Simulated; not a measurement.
# Is the response still linear at 0.5 V/Å? 1T-PdTe2 under 1T-SrCl2, AB

The dipole of a slab grows in proportion to a weak field along its normal. Does the weak-field slope carry to a strong field?

Set-up. Plane waves with PAW datasets (the program's set soft_2), PBE-D3(BJ); atoms held at their relaxed places, 18 Å of vacuum, dipole correction, cell area 14.65 Å², 12×12 k-points, smearing 0.02585 eV. Without field the slab has a gap of 0.33 eV.

| run | field (V/Å) | dipole (e·Å) |
| --- | --- | --- |
| run 1 | −0.10 | −0.07380 |
| run 2 | 0.00 | 0.00030 |
| run 3 | 0.10 | 0.07445 |
| run 4 | 0.50 | ? |

**Question.** What value belongs in the row marked “?”, and how far can the other rows tell?

A least-squares line through the 3 rows shown has slope 0.741250 and intercept 0.000317; no row lies more than 0.00002 e·Å off it. A perfect conductor with that slope would be 180.95 × 0.74125 / 14.65 = 9.16 Å thick. At 0.50 it gives 0.741250 × 0.50 + 0.000317 = 0.37094 e·Å, beyond the rows fitted. Rounding and scatter of the rows alone allow about ±0.00009 e·Å there.

The run itself gives 0.37245 e·Å: a miss of +0.00151 e·Å. That is under 1 % of the induced dipole, so the response is still linear.

Caveats: Ions are held, so this is the electronic response. Of the series that stay linear within 1 %, this collection keeps about one in seven, and it keeps all that bend. With a small gap or none the response hangs on mesh and smearing, which were not varied here. Spin-orbit coupling is left out, which changes the bands of elements this heavy.

Wall times in the study that this comes from, which may hold more runs than are used here (SrTe2PdCl2, 6 atoms, k-mesh 12×12×1, cutoff 420 eV), all on 4 threads of AMD EPYC 9R14 (Zen 4), shared host:

| run | level | runs | wall time |
| --- | --- | --- | --- |
| cell relaxation | PBE-D3(BJ) | 1 | 79 s |
| SCF, bands and DOS | PBE-D3(BJ) | 2 | 19 to 21 s each |
| SCF and bands | PBE-D3(BJ) | 3 | 13 s each |
| relaxation of atoms | PBE-D3(BJ) | 2 | 21 to 29 s each |
| SCF and bands | PBE, spin-orbit | 2 | 73 s to 1.8 min each |
